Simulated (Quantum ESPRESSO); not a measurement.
# KLiH2 (invented, alpha-NaFeO2 type): deformation potentials from strained cells, part 2 of 3

Aim: how do the band edges of KLiH2 (invented, alpha-NaFeO2 type) move and split under small strains? The cell was relaxed beforehand at this level; its volume lies 10.8 % under that of the starting entry.

Quantum ESPRESSO 7.5; DFT LDA, scalar-relativistic, plane waves, GBRV ultrasoft pseudopotentials.

So far. Step 2 (Ground state): At this level the gap is 2.83 eV on the k-mesh of the self-consistent run, which can miss the band edges. Step 3 (Effective masses): The refined gap is 2.792 eV, 33 meV under the value on the ground-state mesh, which misses an extremum.

### Step 8. Ground state of the strained cell: along x, +1 %

A stretch along x gives the potentials and stresses for that axis.

The cell differs from the one that the last finished run ended in (a 5.909 → 5.974 Å, b 5.909 → 5.974 Å, c 5.909 → 5.969 Å, γ 32.2 → 32.5°).

Contents of relax.in:

```
&control
   calculation = 'relax'
   prefix = 'x'
   outdir = './tmp'
   pseudo_dir = './pseudo'
   tprnfor = .true.
   tstress = .true.
   forc_conv_thr = 1.5d-04
   etot_conv_thr = 1.0d-06
   nstep = 40
/
&system
   ibrav = 0
   nat = 4
   ntyp = 3
   ecutwfc = 45.0
   ecutrho = 270.0
   occupations = 'fixed'
   nbnd = 9
/
&electrons
   conv_thr = 1.0d-10
   mixing_beta = 0.7
   electron_maxstep = 100
/
&ions
/
ATOMIC_SPECIES
 Li      6.9400  Li.upf
 K      39.0983  K.upf
 H       1.0080  H.upf
CELL_PARAMETERS angstrom
     1.673074585    0.956386200    5.654384243
    -1.673074585    0.956386200    5.654384243
     0.000000000   -1.912772400    5.654384243
ATOMIC_POSITIONS crystal
 Li     0.000000000   0.000000000   0.000000000
 K      0.500000000   0.500000000   0.500000000
 H      0.269743421   0.269743421   0.269743421
 H      0.730256579   0.730256579   0.730256579
K_POINTS automatic
 6 6 6 0 0 0
```

Command:

```
> OMP_NUM_THREADS=1 mpirun -n 4 pw.x -nk 4 -in relax.in > relax.out
```

Output:

```text
[banner, memory and clock lines left out]
Program PWSCF v.7.5

     Message from routine setup:
     using ibrav=0 with symmetry is DISCOURAGED, use correct ibrav instead

     G-vector sticks info

     bravais-lattice index     =            0
     lattice parameter (alat)  =      11.2888  a.u.
     unit-cell volume          =     366.3378 (a.u.)^3
     number of atoms/cell      =            4
     number of atomic types    =            3
     number of electrons       =        14.00
[...]
bfgs converged in  10 scf cycles and   9 bfgs steps
     (criteria: energy <  1.0E-06 Ry, force <  1.5E-04 Ry/Bohr)

     End of BFGS Geometry Optimization

     Final energy             =     -73.6200874883 Ry

     File ./tmp/x.bfgs deleted, as requested
Begin final coordinates

ATOMIC_POSITIONS (crystal)
[...]
H                0.2676139324        0.2676139324        0.2734802870
H                0.7323860676        0.7323860676        0.7265197130
End final coordinates

     XML data file, charge density, pseudopotentials, collected wavefunctions
[key lines of the parts left out:]
!    total energy              =     -73.62008749 Ry
convergence has been achieved in   4 iterations
```

Run time: 84 s. Hardware: 4 MPI ranks of Arm Neoverse V2, shared host; peak memory 0.16 GiB; 5.6 min of CPU time.

Relaxation path:

```tsv
step	energy less that of the first step (eV)	largest force (eV/Å)
1	0.0000	0.0171
2	0.0000	0.0165
3	0.0000	0.0160
4	0.0000	0.0151
5	-0.0001	0.0138
6	-0.0001	0.0118
7	-0.0001	0.0090
8	-0.0002	0.0053
9	-0.0002	0.0036
10	-0.0002	0.0034
```

The atoms that moved most (Å):

```tsv
atom	dx	dy	dz	length
H4	0.000	0.011	0.003	0.012
H3	0.000	-0.011	-0.003	0.012
```

Final coordinates:

```xyz
4
Lattice="1.6731 0.9564 5.6544 -1.6731 0.9564 5.6544 0.0000 -1.9128 5.6544" Properties=species:S:1:pos:R:3 pbc="T T T"
Li    0.0000    0.0000    0.0000
K     0.0000    0.0000    8.4816
H     0.0000   -0.0112    4.5727
H     0.0000    0.0112   12.3904
```

From the first step to the last the energy fell by 0.000 eV, and the largest move was 0.012 Å (H4 and 1 other atom alike).

### Step 9. Strained cell: along x, +1 %

Contents of bands.in:

```
&control
  verbosity = 'high'
   calculation = 'bands'
   prefix = 'x'
   outdir = './tmp'
   pseudo_dir = './pseudo'
/
&system
  nbnd = 14
   ibrav = 0
   nat = 4
   ntyp = 3
   ecutwfc = 45.0
   ecutrho = 270.0
   occupations = 'fixed'
/
&electrons
  diago_full_acc = .true.
  diago_thr_init = 1.0d-9
   conv_thr = 1.0d-10
   mixing_beta = 0.7
   electron_maxstep = 100
/
ATOMIC_SPECIES
 Li      6.9400  Li.upf
 K      39.0983  K.upf
 H       1.0080  H.upf
CELL_PARAMETERS angstrom
     1.673074585    0.956386200    5.654384243
    -1.673074585    0.956386200    5.654384243
     0.000000000   -1.912772400    5.654384243
ATOMIC_POSITIONS crystal
 Li     0.000000000   0.000000000   0.000000000
 K      0.500000000   0.500000000   0.500000000
 H      0.267613932   0.267613932   0.273480287
 H      0.732386068   0.732386068   0.726519713
K_POINTS crystal
 10
   0.000000000  0.000000000  0.000000000 1
   0.000000000  0.500000000  0.500000000 1
   0.500000000  0.000000000  0.500000000 1
   0.500000000  0.500000000  0.000000000 1
   0.000000000  0.000000000  0.500000000 1
   0.000000000  0.500000000  0.000000000 1
   0.500000000  0.000000000  0.000000000 1
   0.000000000  0.000000000  0.500000000 1
   0.000000000  0.500000000  0.000000000 1
   0.500000000  0.000000000  0.000000000 1
```

Command:

```
> OMP_NUM_THREADS=1 mpirun -n 4 pw.x -nk 4 -in bands.in > bands.out
```

Output:

```text
[banner, memory and clock lines left out]
Program PWSCF v.7.5

     Atomic positions and unit cell read from directory:
     ./tmp/x.save/

     Message from routine setup:
     using ibrav=0 with symmetry is DISCOURAGED, use correct ibrav instead

     G-vector sticks info

     bravais-lattice index     =            0
     lattice parameter (alat)  =      11.2888  a.u.
     unit-cell volume          =     366.3378 (a.u.)^3
     number of atoms/cell      =            4
     number of atomic types    =            3
     number of electrons       =        14.00
[...]
k = 0.8926-0.5205 0.3522 (  1878 PWs)   bands (ev):

   -41.3992 -27.0056 -11.5380 -10.6104 -10.6030   1.0325   1.4787   5.1234
     6.8501   8.2673  10.3416  10.8246  11.5194  11.8307

          k = 0.0000 1.0410 0.3522 (  1878 PWs)   bands (ev):

   -41.3989 -26.9988 -11.5476 -10.6343 -10.5964   1.0502   1.5257   5.1134
     6.9308   8.2862  10.3258  10.7234  11.3571  11.7785

     [... levels at further points cut ...]
          k = 0.8926 0.5205 0.1761 (  1860 PWs)   bands (ev):

   -41.3992 -27.0057 -11.5371 -10.6099 -10.5976   0.4532   2.2005   5.2374
     6.7580   7.7311   9.8935  10.6715  11.4360  13.7060

     XML data file, pseudopotentials, collected wavefunctions
```

Run time: 4.6 s. Hardware: 4 MPI ranks; peak memory 0.16 GiB; 18 s of CPU time.

From the highest filled level of the list; bands 1 to 7 are filled. Levels at the listed points:

```tsv
k1	k2	k3	band 5 (eV)	band 6 (eV)	band 7 (eV)	band 8 (eV)	band 9 (eV)	band 10 (eV)
0	0	0	-12.63	-3.797	-0.8108	2.774	7.303	7.449
0	0.5	0.5	-12.87	-1.234	-0.7873	2.857	4.584	6.001
0.5	0	0.5	-12.87	-1.234	-0.7873	2.857	4.584	6.001
0.5	0.5	0	-12.86	-1.216	-0.7403	2.847	4.665	6.02
0	0	0.5	-12.86	-1.799	0	2.998	4.494	5.444
0	0.5	0	-12.86	-1.813	-0.0655	2.971	4.492	5.465
0.5	0	0	-12.86	-1.813	-0.0655	2.971	4.492	5.465
0	0	0.5	-12.86	-1.799	0	2.998	4.494	5.444
0	0.5	0	-12.86	-1.813	-0.0655	2.971	4.492	5.465
0.5	0	0	-12.86	-1.813	-0.0655	2.971	4.492	5.465
```

### Step 10. Ground state of the strained cell: along x, -1 %

The same strain reversed: the difference of the two runs gives the linear term.

The cell differs from the one that the last finished run ended in (γ 32.5 → 31.9°; other edges change by under 0.2 %).

relax.in: that of step 8 with these lines changed.

```diff
@@ -32,4 +32,4 @@
 CELL_PARAMETERS angstrom
-     1.673074585    0.956386200    5.654384243
-    -1.673074585    0.956386200    5.654384243
+     1.639944395    0.956386200    5.654384243
+    -1.639944395    0.956386200    5.654384243
      0.000000000   -1.912772400    5.654384243
```

Command:

```
> OMP_NUM_THREADS=1 mpirun -n 4 pw.x -nk 4 -in relax.in > relax.out
```

Output:

```text
[banner, memory and clock lines left out]
Program PWSCF v.7.5

     Message from routine setup:
     using ibrav=0 with symmetry is DISCOURAGED, use correct ibrav instead

     G-vector sticks info

     bravais-lattice index     =            0
     lattice parameter (alat)  =      11.2714  a.u.
     unit-cell volume          =     359.0836 (a.u.)^3
     number of atoms/cell      =            4
     number of atomic types    =            3
     number of electrons       =        14.00
[...]
bfgs converged in  10 scf cycles and   9 bfgs steps
     (criteria: energy <  1.0E-06 Ry, force <  1.5E-04 Ry/Bohr)

     End of BFGS Geometry Optimization

     Final energy             =     -73.6200625643 Ry

     File ./tmp/x.bfgs deleted, as requested
Begin final coordinates

ATOMIC_POSITIONS (crystal)
[...]
H                0.2717747835        0.2717747835        0.2661850847
H                0.7282252165        0.7282252165        0.7338149153
End final coordinates

     XML data file, charge density, pseudopotentials, collected wavefunctions
[key lines of the parts left out:]
!    total energy              =     -73.62006256 Ry
convergence has been achieved in   4 iterations
```

It took 81 s on 4 MPI ranks; peak memory 0.16 GiB.

Step by step:

```tsv
step	energy less that of the first step (eV)	largest force (eV/Å)
1	0.0000	0.0173
2	0.0000	0.0167
3	0.0000	0.0161
4	0.0000	0.0151
5	-0.0001	0.0137
6	-0.0001	0.0117
7	-0.0001	0.0087
8	-0.0002	0.0050
9	-0.0002	0.0040
10	-0.0002	0.0038
```

The atoms that moved most (Å):

```tsv
atom	dx	dy	dz	length
H4	0.000	-0.011	-0.003	0.011
H3	0.000	0.011	0.003	0.011
```

The relaxed structure:

```
Li K H
1.0
     1.63994    0.95639    5.65438
    -1.63994    0.95639    5.65438
     0.00000   -1.91277    5.65438
Li K H
1 1 2
Direct
  0.00000 0.00000 0.00000
  0.50000 0.50000 0.50000
  0.27177 0.27177 0.26619
  0.72823 0.72823 0.73381
```

From the first step to the last the energy fell by 0.000 eV, and the largest move was 0.011 Å (H4 and 1 other atom alike).

### Step 11. Strained cell: along x, -1 %

bands.in: that of step 9 with these lines changed.

```diff
@@ -28,4 +28,4 @@
 CELL_PARAMETERS angstrom
-     1.673074585    0.956386200    5.654384243
-    -1.673074585    0.956386200    5.654384243
+     1.639944395    0.956386200    5.654384243
+    -1.639944395    0.956386200    5.654384243
      0.000000000   -1.912772400    5.654384243
@@ -34,4 +34,4 @@
  K      0.500000000   0.500000000   0.500000000
- H      0.267613932   0.267613932   0.273480287
- H      0.732386068   0.732386068   0.726519713
+ H      0.271774784   0.271774784   0.266185085
+ H      0.728225216   0.728225216   0.733814915
 K_POINTS crystal
```

Command:

```
> OMP_NUM_THREADS=1 mpirun -n 4 pw.x -nk 4 -in bands.in > bands.out
```

Output:

```text
[banner, memory and clock lines left out]
Program PWSCF v.7.5

     Atomic positions and unit cell read from directory:
     ./tmp/x.save/

     Message from routine setup:
     using ibrav=0 with symmetry is DISCOURAGED, use correct ibrav instead

     G-vector sticks info

     bravais-lattice index     =            0
     lattice parameter (alat)  =      11.2714  a.u.
     unit-cell volume          =     359.0836 (a.u.)^3
     number of atoms/cell      =            4
     number of atomic types    =            3
     number of electrons       =        14.00
[...]
k = 0.9093-0.5197 0.3516 (  1832 PWs)   bands (ev):

   -41.1855 -26.9017 -11.5041 -10.5196 -10.4914   1.1675   1.6328   5.2475
     7.0954   8.3871  10.4194  10.9369  11.7086  12.0291

          k = 0.0000 1.0394 0.3516 (  1834 PWs)   bands (ev):

   -41.1858 -26.9095 -11.4932 -10.4992 -10.4934   1.1482   1.5847   5.2591
     7.0130   8.3659  10.4359  11.0373  11.8769  12.0726

     [... levels at further points cut ...]
          k = 0.9093 0.5197 0.1758 (  1832 PWs)   bands (ev):

   -41.1855 -26.9018 -11.5033 -10.5194 -10.4859   0.5694   2.4033   5.3633
     6.8476   7.9229  10.0289  10.9646  11.5548  13.9472

     XML data file, pseudopotentials, collected wavefunctions
```

Elapsed: 4.7 s, on 4 MPI ranks; peak memory 0.16 GiB.

From the highest filled level of the list; bands 1 to 7 are filled. Levels at the listed points:

```tsv
k1	k2	k3	band 5 (eV)	band 6 (eV)	band 7 (eV)	band 8 (eV)	band 9 (eV)	band 10 (eV)
0	0	0	-12.64	-3.85	-0.8492	2.745	7.3	7.45
0	0.5	0.5	-12.89	-1.236	-0.7704	2.844	4.692	5.984
0.5	0	0.5	-12.89	-1.236	-0.7704	2.844	4.692	5.984
0.5	0.5	0	-12.9	-1.255	-0.8186	2.856	4.61	5.963
0	0	0.5	-12.9	-1.85	-0.0656	2.935	4.443	5.537
0	0.5	0	-12.89	-1.834	0	2.96	4.444	5.52
0.5	0	0	-12.89	-1.834	0	2.96	4.444	5.52
0	0	0.5	-12.9	-1.85	-0.0656	2.935	4.443	5.537
0	0.5	0	-12.89	-1.834	0	2.96	4.444	5.52
0.5	0	0	-12.89	-1.834	0	2.96	4.444	5.52
```

### Step 12. Ground state of the strained cell: along z, +1 %

A stretch along z gives the potentials and stresses for that axis.

The cell differs from the one that the last finished run ended in (a 5.965 → 6.023 Å, b 5.965 → 6.023 Å, c 5.969 → 6.023 Å, α 32.2 → 31.9°, β 32.2 → 31.9°).

relax.in: that of step 10 with these lines changed.

```diff
@@ -32,5 +32,5 @@
 CELL_PARAMETERS angstrom
-     1.639944395    0.956386200    5.654384243
-    -1.639944395    0.956386200    5.654384243
-     0.000000000   -1.912772400    5.654384243
+     1.656509490    0.956386200    5.710928085
+    -1.656509490    0.956386200    5.710928085
+     0.000000000   -1.912772400    5.710928085
 ATOMIC_POSITIONS crystal
```

Command:

```
> OMP_NUM_THREADS=1 mpirun -n 4 pw.x -nk 4 -in relax.in > relax.out
```

Output:

```text
[banner, memory and clock lines left out]
Program PWSCF v.7.5

     Message from routine setup:
     using ibrav=0 with symmetry is DISCOURAGED, use correct ibrav instead

     G-vector sticks info

     bravais-lattice index     =            0
     lattice parameter (alat)  =      11.3813  a.u.
     unit-cell volume          =     366.3378 (a.u.)^3
     number of atoms/cell      =            4
     number of atomic types    =            3
     number of electrons       =        14.00
[...]
bfgs converged in   7 scf cycles and   6 bfgs steps
     (criteria: energy <  1.0E-06 Ry, force <  1.5E-04 Ry/Bohr)

     End of BFGS Geometry Optimization

     Final energy             =     -73.6200590120 Ry

     File ./tmp/x.bfgs deleted, as requested
Begin final coordinates

ATOMIC_POSITIONS (crystal)
[...]
H                0.2694293030        0.2694293030        0.2694293030
H                0.7305706970        0.7305706970        0.7305706970
End final coordinates

     XML data file, charge density, pseudopotentials, collected wavefunctions
[key lines of the parts left out:]
!    total energy              =     -73.62005901 Ry
convergence has been achieved in  10 iterations
```

Wall time 38 s (4 MPI ranks); peak memory 0.16 GiB.

### Step 13. Strained cell: along z, +1 %

bands.in: that of step 11 with these lines changed.

```diff
@@ -28,5 +28,5 @@
 CELL_PARAMETERS angstrom
-     1.639944395    0.956386200    5.654384243
-    -1.639944395    0.956386200    5.654384243
-     0.000000000   -1.912772400    5.654384243
+     1.656509490    0.956386200    5.710928085
+    -1.656509490    0.956386200    5.710928085
+     0.000000000   -1.912772400    5.710928085
 ATOMIC_POSITIONS crystal
@@ -34,4 +34,4 @@
  K      0.500000000   0.500000000   0.500000000
- H      0.271774784   0.271774784   0.266185085
- H      0.728225216   0.728225216   0.733814915
+ H      0.269429303   0.269429303   0.269429303
+ H      0.730570697   0.730570697   0.730570697
 K_POINTS crystal
```

Command:

```
> OMP_NUM_THREADS=1 mpirun -n 4 pw.x -nk 4 -in bands.in > bands.out
```

Output:

```text
[banner, memory and clock lines left out]
Program PWSCF v.7.5

     Atomic positions and unit cell read from directory:
     ./tmp/x.save/

     Message from routine setup:
     using ibrav=0 with symmetry is DISCOURAGED, use correct ibrav instead

     G-vector sticks info

     bravais-lattice index     =            0
     lattice parameter (alat)  =      11.3813  a.u.
     unit-cell volume          =     366.3378 (a.u.)^3
     number of atoms/cell      =            4
     number of atomic types    =            3
     number of electrons       =        14.00
[...]
k = 0.9090-0.5248 0.3515 (  1872 PWs)   bands (ev):

   -41.3659 -27.0430 -11.6061 -10.6538 -10.6302   1.0594   1.5023   5.1226
     6.8784   8.2195  10.2412  10.8066  11.5798  11.7733

          k = 0.0000 1.0496 0.3515 (  1872 PWs)   bands (ev):

   -41.3659 -27.0430 -11.6061 -10.6538 -10.6302   1.0594   1.5023   5.1226
     6.8784   8.2195  10.2412  10.8066  11.5798  11.7733

     [... levels at further points cut ...]
          k = 0.9090 0.5248 0.1758 (  1864 PWs)   bands (ev):

   -41.3659 -27.0430 -11.6053 -10.6534 -10.6253   0.4833   2.2359   5.2340
     6.7090   7.7176   9.9319  10.7052  11.3276  13.7435

     XML data file, pseudopotentials, collected wavefunctions
```

Wall time 4.7 s (4 MPI ranks); peak memory 0.16 GiB.

From the highest filled level of the list; bands 1 to 7 are filled. Levels at the listed points:

```tsv
k1	k2	k3	band 5 (eV)	band 6 (eV)	band 7 (eV)	band 8 (eV)	band 9 (eV)	band 10 (eV)
0	0	0	-12.63	-3.762	-0.8469	2.753	7.396	7.396
0	0.5	0.5	-12.87	-1.177	-0.7336	2.887	4.643	5.984
0.5	0	0.5	-12.87	-1.177	-0.7336	2.887	4.643	5.984
0.5	0.5	0	-12.87	-1.177	-0.7336	2.887	4.643	5.984
0	0	0.5	-12.86	-1.752	0	2.998	4.473	5.482
0	0.5	0	-12.86	-1.752	0	2.998	4.473	5.482
0.5	0	0	-12.86	-1.752	0	2.998	4.473	5.482
0	0	0.5	-12.86	-1.752	0	2.998	4.473	5.482
0	0.5	0	-12.86	-1.752	0	2.998	4.473	5.482
0.5	0	0	-12.86	-1.752	0	2.998	4.473	5.482
```

### Step 14. Ground state of the strained cell: along z, -1 %

The same strain reversed: the difference of the two runs gives the linear term.

The cell differs from the one that the last finished run ended in (a 6.023 → 5.916 Å, b 6.023 → 5.916 Å, c 6.023 → 5.916 Å, α 31.9 → 32.5°, β 31.9 → 32.5°, γ 31.9 → 32.5°).

relax.in: that of step 12 with these lines changed.

```diff
@@ -32,5 +32,5 @@
 CELL_PARAMETERS angstrom
-     1.656509490    0.956386200    5.710928085
-    -1.656509490    0.956386200    5.710928085
-     0.000000000   -1.912772400    5.710928085
+     1.656509490    0.956386200    5.597840401
+    -1.656509490    0.956386200    5.597840401
+     0.000000000   -1.912772400    5.597840401
 ATOMIC_POSITIONS crystal
```

Command:

```
> OMP_NUM_THREADS=1 mpirun -n 4 pw.x -nk 4 -in relax.in > relax.out
```

Output:

```text
[banner, memory and clock lines left out]
Program PWSCF v.7.5

     Message from routine setup:
     using ibrav=0 with symmetry is DISCOURAGED, use correct ibrav instead

     G-vector sticks info

     bravais-lattice index     =            0
     lattice parameter (alat)  =      11.1789  a.u.
     unit-cell volume          =     359.0836 (a.u.)^3
     number of atoms/cell      =            4
     number of atomic types    =            3
     number of electrons       =        14.00
[...]
bfgs converged in   7 scf cycles and   6 bfgs steps
     (criteria: energy <  1.0E-06 Ry, force <  1.5E-04 Ry/Bohr)

     End of BFGS Geometry Optimization

     Final energy             =     -73.6200126644 Ry

     File ./tmp/x.bfgs deleted, as requested
Begin final coordinates

ATOMIC_POSITIONS (crystal)
[...]
H                0.2700776886        0.2700776886        0.2700776886
H                0.7299223114        0.7299223114        0.7299223114
End final coordinates

     XML data file, charge density, pseudopotentials, collected wavefunctions
[key lines of the parts left out:]
!    total energy              =     -73.62001266 Ry
convergence has been achieved in   9 iterations
```

The job ended after 30 s (4 MPI ranks; peak memory 0.16 GiB; 2 min of CPU time).

[end of part 2 of 3]

[Launcher and loader lines and one remark on files are left out of these logs.]

[Logs are printed without paths, hosts, clocks, repeated set-up lines and the standing remarks that a program may print on its own settings, such as how far it seeks lower states.]

[Hosts, paths, dates, database ids (printed as entryN), source tags and the programs' standing remarks are cut or masked in the printed files.]
